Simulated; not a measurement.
# Honeycomb BeS monolayer in a perpendicular field

What dipole does a perpendicular field induce in the honeycomb BeS monolayer, and does the gap follow? A positive field points along +c.

Method: plane-wave DFT, PBE-D3(BJ), built-in PAW.

Most raw output is cut from this account.

## Step 1: The structure

The cell holds 2 atoms: 1 S and 1 Be. Its edges and angles: a = 3.460 Å, b = 3.460 Å, c = 31.000 Å, α = 90.0°, β = 90.0°, γ = 120.0°. Vacuum lies along c.

## Step 2: Relaxation

The starting cell is a guess, so the in-plane lattice and the atoms are relaxed first, with the slab cut off from its images along the normal.

input.yaml

```yaml
crystal:
  lattice:
    - [3.46, 0.0, 0.0]
    - [-1.73, 2.9964478971, 0.0]
    - [0.0, 0.0, 31.0]
  atoms:
    - { symbol: S, position: [0.6666666667, 0.3333333333, 0.5] }
    - { symbol: Be, position: [0.3333333333, 0.6666666667, 0.5] }
  periodic: [true, true, false]
kpoints:
  mp_grid: { grid: [12, 12, 1] }
hamiltonian:
  xc: pbe
  dispersion: d3bj
scf:
  occupations: { method: fermi_dirac, width: 0.05 }
  convergence: { dr2_threshold: 1.0e-09 }
relax:
  f_tol: 0.004
  max_steps: 90
  cell: {}
output:
  write_potential: true
  write_density: true
  volumetric_format: npy
```

The run is started by

```bash
dft run input.yaml --threads 2 --pin off --max-ram 3072MiB --backend cpu --events-out ev --progress --plain --runs-dir out
```

Elapsed: 13 s, on 2 threads of Intel Xeon at 2.70GHz, shared host; peak memory 0.5 GiB; 25 s of CPU time.

Relaxation path:

| step | energy less that of the first step (eV) | largest force component (eV/Å) | volume (Å³) |
| --- | --- | --- | --- |
| 1 | 0.0000 | 0.0000 | 321.40 |
| 2 | -0.0014 | 0.0000 | 319.93 |
| 3 | -0.0022 | 0.0000 | 317.84 |
| 4* | -0.0022 | 0.0000 | 317.84 |

Relaxation steps marked * repeat the geometry before them on a plane-wave basis chosen anew for their cell, so energy and pressure can jump there.

Forces are held to the 12 operations that the run works with; a distortion that breaks them can't arise in this run.

| cell as run | before | after | change |
| --- | --- | --- | --- |
| a (Å) | 3.460 | 3.441 | -0.6 % |
| b (Å) | 3.460 | 3.441 | -0.6 % |

The relaxed structure:

```cif
data_structure
_symmetry_space_group_name_H-M 'P 1'
_symmetry_Int_Tables_number 1
_cell_length_a 3.4408
_cell_length_b 3.4408
_cell_length_c 31.0000
_cell_angle_alpha 90.000
_cell_angle_beta 90.000
_cell_angle_gamma 120.000
_cell_volume 317.84
loop_
_atom_site_label
_atom_site_type_symbol
_atom_site_fract_x
_atom_site_fract_y
_atom_site_fract_z
_atom_site_occupancy
S1 S 0.66667 0.33333 0.50000 1
Be2 Be 0.33333 0.66667 0.50000 1
```

Numbers from this step:

| Property | Result |
| --- | --- |
| gap on the k-mesh | 4.476 eV |

The lattice constant a goes from 3.460 to 3.441 Å.

## Step 3: Single point, field 0

A sawtooth potential applies the field, turning back in the middle of the vacuum. With the dipole correction the typed value is the field outside the slab. The induced dipole is small, so the SCF threshold is tight.

The cell differs from the one that the last finished run ended in (c 31.000 → 18.000 Å).

input.yaml

```yaml
crystal:
  lattice:
    - [3.4407797689, 0.0, 0.0]
    - [-1.7203898845, 2.9798026887, 0.0]
    - [0.0, 0.0, 18.0]
  atoms:
    - { symbol: S, position: [0.6666666667, 0.3333333333, 0.5] }
    - { symbol: Be, position: [0.3333333333, 0.6666666667, 0.5] }
kpoints:
  mp_grid: { grid: [18, 18, 1] }
  band_path:
    path: [[0, 0, 0], [0.5, 0, 0], [0.33333333, 0.33333333, 0], [0, 0, 0]]
    npoints: 16
hamiltonian:
  xc: pbe
  dispersion: d3bj
scf:
  occupations: { method: fermi_dirac, width: 0.02585 }
  convergence: { dr2_threshold: 1.0e-10 }
efield:
  axis: 3
  dipole_correction: true
  ramp_position: 0.97
  ramp_width: 0.06
  amplitude: 0
output:
  dos: { projected: true, e_range: [-6, 5] }
  write_potential: true
  write_density: true
  volumetric_format: npy
  elf: true
```

Run time: 6.5 s. Hardware: 2 threads; peak memory 0.48 GiB; 12 s of CPU time.

Numbers from this step:

| Quantity | Value |
| --- | --- |
| dipole along the normal | -1.14e-6 e·Å |
| gap along the path | 4.476 eV |
| smallest direct gap along the path | 4.614 eV |
| ionisation energy, upper face | 6.422 eV |
| electron affinity, upper face | 1.946 eV |
| gap, the smaller of path and mesh | 4.476 eV |

Running mean over a fixed 2.7 Å (it still follows the layers) of the planar mean; the ramp of the sawtooth is left out. The electron's electrostatic potential energy less the Fermi level by z:

z (Å), electron's electrostatic potential energy less the Fermi level (eV) and a bar from the least value:
```
      3.0       4.19 ##############################
      3.5       4.19 ##############################
      4.0       4.19 ##############################
      4.5       4.19 ##############################
      5.0       4.19 ##############################
      5.5       4.18 ##############################
      6.0       4.13 ##############################
      6.5       3.95 #############################
      7.0       3.11 ##########################
      7.5       0.60 ##################
      8.0      -2.49 #######
      8.5      -4.15 #
      9.0      -4.47 
      9.5      -4.15 #
     10.0      -2.49 #######
     10.5       0.60 ##################
     11.0       3.11 ##########################
     11.5       3.95 #############################
     12.0       4.13 ##############################
     12.5       4.18 ##############################
     13.0       4.19 ##############################
     13.5       4.19 ##############################
     14.0       4.19 ##############################
     14.5       4.19 ##############################
     15.0       4.19 ##############################
```

The density of states has structure finer than the step of the table below, so its rows give means over 0.25 eV, whole bins alone (the curve runs from -6 to 4.04 eV). Peaks (eV: height): -4.210: 3.00, -3.850: 2.64, -3.490: 2.17, -2.550: 2.65, 2.380: 2.91, 3.430: 3.00, 4.010: 1.52.

Density of states against energy, zero at the Fermi level of the run, which the smearing sets inside the gap; means over each step:

| energy (eV) | density of states (states/eV a cell) |
| --- | --- |
| -5.75 | 0.770 |
| -5.50 | 0.806 |
| -5.25 | 0.848 |
| -5.00 | 0.913 |
| -4.75 | 1.00 |
| -4.50 | 1.19 |
| -4.25 | 2.28 |
| -4.00 | 1.53 |
| -3.75 | 1.71 |
| -3.50 | 1.55 |
| -3.25 | 1.45 |
| -3.00 | 1.51 |
| -2.75 | 1.43 |
| -2.50 | 1.83 |
| -2.25 | 0.602 |
| -2.00 | 0 |
| -1.75 | 0 |
| -1.50 | 0 |
| -1.25 | 0 |
| -1.00 | 0 |
| -0.75 | 0 |
| -0.50 | 0 |
| -0.25 | 0 |
| 0.00 | 0 |
| 0.25 | 0 |
| 0.50 | 0 |
| 0.75 | 0 |
| 1.00 | 0 |
| 1.25 | 0 |
| 1.50 | 0 |
| 1.75 | 0 |
| 2.00 | 0 |
| 2.25 | 0.658 |
| 2.50 | 1.70 |
| 2.75 | 0.944 |
| 3.00 | 1.01 |
| 3.25 | 1.46 |
| 3.50 | 2.33 |
| 3.75 | 1.49 |

Layers: BeS from below. Projected DOS per atom against energy from the Fermi level; read off at these points:

energy from the Fermi level (eV), projected DOS per atom (states/eV) and a bar:
```
    -5.96       0.33 ########
    -5.69       0.39 #########
    -5.42       0.40 #########
    -5.15       0.41 ##########
    -4.88       0.46 ###########
    -4.61       0.50 ############
    -4.34       0.69 ################
    -4.25       1.28 ##############################
    -4.07       0.90 #####################
    -3.80       1.14 ###########################
    -3.53       0.83 ###################
    -3.26       0.67 ################
    -2.99       0.70 ################
    -2.72       0.64 ###############
    -2.54       1.23 #############################
    -2.45       0.75 ##################
    -2.18       0.00 
    -1.91       0.00 
    -1.64       0.00 
    -1.37       0.00 
    -1.10       0.00 
    -0.83       0.00 
    -0.56       0.00 
    -0.29       0.00 
    -0.02       0.00 
     0.25       0.00 
     0.52       0.00 
     0.79       0.00 
     1.06       0.00 
     1.33       0.00 
     1.60       0.00 
     1.87       0.00 
     2.14       0.00 
     2.41       0.02 
     2.68       0.01 
     2.95       0.11 ###
     3.22       0.15 ###
     3.40       0.53 ############
     3.49       0.49 ############
     3.76       0.21 #####
     4.03       0.13 ###
```

Electronic bands along the path, in eV, zero at the Fermi level of the run, which the smearing sets inside the gap:

| point | band 2 | band 3 | band 4 | band 5 | band 6 | band 7 | band 8 |
| --- | --- | --- | --- | --- | --- | --- | --- |
| Γ | -4.32 | -2.78 | -2.78 | 2.77 | 3.97 | 4.23 | 4.36 |
| halfway | -5.00 | -3.61 | -3.60 | 3.44 | 4.22 | 4.32 | 5.40 |
| M | -6.76 | -4.20 | -2.54 | 2.24 | 3.25 | 6.96 | 7.38 |
| halfway | -6.58 | -4.95 | -2.41 | 2.34 | 4.70 | 6.82 | 7.21 |
| K | -6.10 | -5.93 | -2.23 | 2.38 | 5.85 | 7.26 | 7.50 |
| halfway | -5.25 | -4.10 | -3.40 | 3.96 | 4.27 | 4.78 | 5.64 |
| Γ | -4.32 | -2.78 | -2.78 | 2.77 | 3.97 | 4.23 | 4.36 |

Valence density in the ca plane at fractional y = 0.333, with atoms of S within 0.2 Å of it. It is the smooth field of the valence electrons, not physical close to the nuclei.

Ten steps, logarithmic in the rise over the least value, from '0' (0.0 e/Å³) to '9' (1.1 e/Å³), each cell a mean:
```
00000000000000000135899874210000000000000000
00000000000000000247999985310000000000000000
00000000000000000247997986310000000000000000
00000000000000000247999985310000000000000000
00000000000000000135799864210000000000000000
00000000000000000124577653100000000000000000
00000000000000000023566542100000000000000000
00000000000000000124677653100000000000000000
```
Columns run along c (18.0 Å), rows up along a (3.4 Å). Atoms in or near the plane, at fractional coordinates: S at (0.50, 0.67).

ELF in the ca plane at fractional y = 0.333, with atoms of S within 0.2 Å of it. It is the smooth field of the valence electrons, not physical close to the nuclei.

Ten even steps from '0' (0.00) to '9' (0.87), each cell a mean:
```
00000000000000000258999986410000000000000000
00000000000000002479975998631000000000000000
00000000000000002589930798631000000000000000
00000000000000002479976998531000000000000000
00000000000000000257999986310000000000000000
00000000000000000013567642100000000000000000
00000000000000000001233210000000000000000000
00000000000000000013677652100000000000000000
```
Columns run along c (18.0 Å), rows up along a (3.4 Å). Atoms in or near the plane, at fractional coordinates: S at (0.50, 0.67).

Electrostatic potential energy in the ca plane at fractional y = 0.333, with atoms of S within 0.2 Å of it. With pseudopotentials it is smooth inside the atoms' cores, unlike the true potential.

Ten even steps from '0' (-23 eV) to '9' (2 eV), each cell a mean:
```
99999999999999999999732589999999999999999999
99999999999999999998200069999999999999999999
99999999999999999997000049999999999999999999
99999999999999999998200069999999999999999999
99999999999999999999743589999999999999999999
99999999999999999999877899999999999999999999
99999999999999999999877889999999999999999999
99999999999999999999877899999999999999999999
```
Columns run along c (18.0 Å; values clipped at the 3rd and 97th percentile), rows up along a (3.4 Å). Atoms in or near the plane, at fractional coordinates: S at (0.50, 0.67).

The gap is 4.48 eV, with the valence edge 6.42 eV and the conduction edge 1.95 eV under the upper vacuum level.

## Step 4: Atoms held, field 0.1 V/Å

input.yaml, as its differences from that of step 3:

```diff
@@ -24,5 +24,4 @@
   ramp_width: 0.06
-  amplitude: 0
+  amplitude: 0.1
 output:
-  dos: { projected: true, e_range: [-6, 5] }
   write_potential: true
@@ -30,2 +29 @@
   volumetric_format: npy
-  elf: true
```

The job ended after 5.1 s (2 threads; peak memory 0.45 GiB; 9.8 s of CPU time).

The dipole is 0.0142 e·Å, and the gap 4.475 eV.

## Step 5: Atoms held, field -0.1 V/Å

input.yaml, as its differences from that of step 4:

```diff
@@ -24,3 +24,3 @@
   ramp_width: 0.06
-  amplitude: 0.1
+  amplitude: -0.1
 output:
```

The job ended after 6.4 s (2 threads; peak memory 0.45 GiB).

The dipole is -0.0142 e·Å, and the gap 4.475 eV.

## Step 6: Response, atoms held

This step: plane-wave DFT, PBE-D3(BJ), built-in PAW; response to a field along the normal, atoms held.

The dipoles give the slope, and the difference of two potentials shows where the field is screened.

Numbers from this step:

```
equivalent conductor thickness p/(ε₀AE) : 2.511 Å
distance between the outer atoms        : 0 Å
```

Table of dipole of the cell by applied field:

| applied field (V/Å) | dipole of the cell (e·Å) |
| --- | --- |
| -0.1000 | -0.0142 |
| 0.0000 | -1.1e-6 |
| 0.1000 | 0.0142 |

Local field over the applied field, running mean. From the potentials at -0.1 and 0.1 V/Å; running mean over 2.5 Å. Local field over applied field against z:

z (Å), local field over applied field and a bar from the least value:
```
      4.5      0.999 ##############################
      5.0      0.996 ##############################
      5.5      0.986 ##############################
      6.0      0.960 #############################
      6.5      0.896 ##########################
      7.0      0.769 #####################
      7.5      0.595 ###############
      8.0      0.419 ########
      8.5      0.267 ##
      9.0      0.205 
      9.5      0.267 ##
     10.0      0.419 ########
     10.5      0.595 ###############
     11.0      0.769 #####################
     11.5      0.896 ##########################
     12.0      0.960 #############################
     12.5      0.986 ##############################
     13.0      0.996 ##############################
     13.5      0.999 ##############################
```

Electrons, planar mean, per unit field. Table of induced electron density by z:

| z (Å) | induced electron density (e/Å³ per V/Å) |
| --- | --- |
| 4.03 | 1.4e-6 |
| 4.32 | 3.0e-6 |
| 4.61 | 6.3e-6 |
| 4.90 | 1.3e-5 |
| 5.04 | 1.9e-5 |
| 5.33 | 3.8e-5 |
| 5.62 | 7.6e-5 |
| 5.90 | 1.5e-4 |
| 6.19 | 2.8e-4 |
| 6.48 | 5.0e-4 |
| 6.77 | 8.9e-4 |
| 7.06 | 0.00151 |
| 7.20 | 0.00192 |
| 7.49 | 0.00290 |
| 7.78 | 0.00377 |
| 8.06 | 0.00380 |
| 8.35 | 0.00241 |
| 8.64 | 4.4e-4 |
| 8.93 | -1.1e-4 |
| 9.07 | 1.1e-4 |
| 9.36 | -4.4e-4 |
| 9.65 | -0.00241 |
| 9.94 | -0.00380 |
| 10.22 | -0.00377 |
| 10.51 | -0.00290 |
| 10.80 | -0.00192 |
| 10.94 | -0.00151 |
| 11.23 | -8.9e-4 |
| 11.52 | -5.0e-4 |
| 11.81 | -2.8e-4 |
| 12.10 | -1.5e-4 |
| 12.38 | -7.6e-5 |
| 12.67 | -3.8e-5 |
| 12.96 | -1.9e-5 |
| 13.10 | -1.3e-5 |
| 13.39 | -6.3e-6 |
| 13.68 | -3.0e-6 |
| 13.97 | -1.4e-6 |

The smaller of the gaps on the path and on the k-mesh, counted as 0 under 0.03 eV; in a wide-gap layer a fall can come from a state in the tilted vacuum. The gap stays at 4.48 eV for applied field from -0.1 to 0.1 V/Å.

By hand: between -0.1 and 0.1 V/Å the dipole changes by 0.02845 e·Å, a slope of 0.1423 e·Å²/V. A perfect conductor of thickness t has p = ε₀AEt, so t = 180.95 × 0.1423 / 10.253 = 2.51 Å (e/ε₀ = 180.95 V·Å, A in Å²).

The induced dipole is that of a conductor 2.51 Å thick.

## Step 7: What came out

```
gap without field                          : 4.48 eV
ionisation energy, upper face              : 6.42 eV
electron affinity, upper face              : 1.95 eV
equivalent conductor thickness, atoms held : 2.51 Å
```

The induced dipole equals that of a perfect conductor 2.51 Å thick, for a flat layer of atoms; an out-of-plane ε follows only once a thickness t is chosen, by 1 − 1/ε = 2.51 Å / t. The gap stays within 0.01 eV of 4.48 eV over the fields run, up to 0.1 V/Å in size. Semilocal functionals give gaps that are too small, and excitons are not included.

[Logs are printed without paths, hosts, clocks, repeated set-up lines and the standing remarks that a program may print on its own settings, such as how far it seeks lower states.]

[Hosts, paths, dates, database ids (printed as entryN), source tags and the programs' standing remarks are cut or masked in the printed files.]

[Maps of the electrostatic potential energy from the program leave out the sawtooth potential of an applied field or a dipole correction, so their vacuum need not be flat; planar profiles and work functions include it.]

[The density of states shown here was stored with 400 of the rows of the run's finer table, so its peaks can read low, often by over a quarter, or be missed, and its means over a window can be off by a tenth or more.]
